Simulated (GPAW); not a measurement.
# Calculated records

### Ballistic transport through a Pd chain with one Cu atom in line, from relaxation to T(E)

The cell holds 17 atoms: 16 Pd and 1 Cu. Cell: a = 9.000 Å, b = 9.000 Å, c = 42.246 Å, α = 90.0°, β = 90.0°, γ = 90.0°. Regions: left lead, 8 atoms (8 Pd); channel, 1 atom (1 Cu); right lead, 8 atoms (8 Pd). Vacuum lies along a and b. The structure is stacked along c, and the current runs across the ab planes.

* method: GPAW LCAO, PAW setups; Landauer transmission from Green's functions with principal layers (ASE), zero bias (and 2 further levels or steps)
* program: GPAW 26.7.0
* settings of one run: DZP basis, PBE, grid spacing 0.2 Å, smearing width 0.1 eV, energies (-2, 2, 0.025) eV, broadening 0.0001 eV, 1×1×2 SCF mesh, 9 k-points along the leads, period 12.5 Å, temperature 300 K, bias (0.1, 0.2, 0.5, 1, 1.5, 2) V
* cost: 6 runs, 27 min in all on 1 thread of Arm Neoverse V2, shared host (the runs of this entry)
* notes: The leads kept an estimated spacing and the cell its length, so the junction may be under some tension or compression. The geometry comes from the orbital basis, which tends to overbind, and kept the symmetry of the start, so a structure of lower symmetry may lie lower. The run had no spin polarisation, so a magnetic state, which chains and small molecules with open shells often have, wasn’t tested. The currents use the zero-bias T(E) throughout, which holds only while the bias is small against the distance to the nearest feature.
* conductance: 2.65 G₀
* transmission at the Fermi level, mean of the spins: 2.73
* open channels of the lead there: 4

In the dzp basis the junction conducts 2.65 G₀ at 300 K, with T = 2.73 a spin at the Fermi level; no smaller basis tried comes within 10 % of that conductance. The scatterer reflects about 32 % of the incoming channels at the Fermi level.

## A Na chain with an S atom bridging one bond: relaxation, then transmission at several levels

The cell holds 15 atoms: 14 Na and 1 S. Cell: a = 9.000 Å, b = 9.000 Å, c = 46.400 Å, α = 90.0°, β = 90.0°, γ = 90.0°. Regions: left lead, 7 atoms (7 Na); channel, 1 atom (1 S); right lead, 7 atoms (7 Na). Vacuum lies along a and b. The structure is stacked along c, and the current runs across the ab planes.

- method: GPAW LCAO, PAW setups; Landauer transmission from Green's functions with principal layers (ASE), zero bias (and 2 further levels or steps)
- program: GPAW 26.7.0
- settings of one run: DZP basis, PBE, grid spacing 0.2 Å, smearing width 0.1 eV, energies (-2, 2, 0.025) eV, broadening 0.0001 eV, 1×1×2 SCF mesh, 9 k-points along the leads, period 13.2 Å, temperature 300 K, bias (0.1, 0.2, 0.5, 1, 1.5, 2) V
- cost: 7 runs, 16 min in all on 1 thread of Arm Neoverse V2, shared host (the runs of this entry)
- notes: The leads kept an estimated spacing and the cell its length, so the junction may be under some tension or compression. The geometry comes from the orbital basis, which tends to overbind, and kept the symmetry of the start, so a structure of lower symmetry may lie lower. The currents use the zero-bias T(E) throughout, which holds only while the bias is small against the distance to the nearest feature.
- conductance: 0.0891 G₀
- transmission at the Fermi level, mean of the spins: 0.0900
- thermopower: about 0 (under 1.5 μV/K)
- open channels of the lead there: 1

In the dzp basis the junction conducts 0.0891 G₀ at 300 K, with T = 0.0900 a spin at the Fermi level; no smaller basis tried comes within 10 % of that conductance. Relaxation moved atoms by up to 0.059 Å and took the conductance from 0.0946 to 0.0891 G₀, as a ratio a smaller change than the step from dzp to the minimal basis.

[Hosts, paths, dates, database ids (printed as entryN), source tags and the programs' standing remarks are cut or masked in the printed files.]
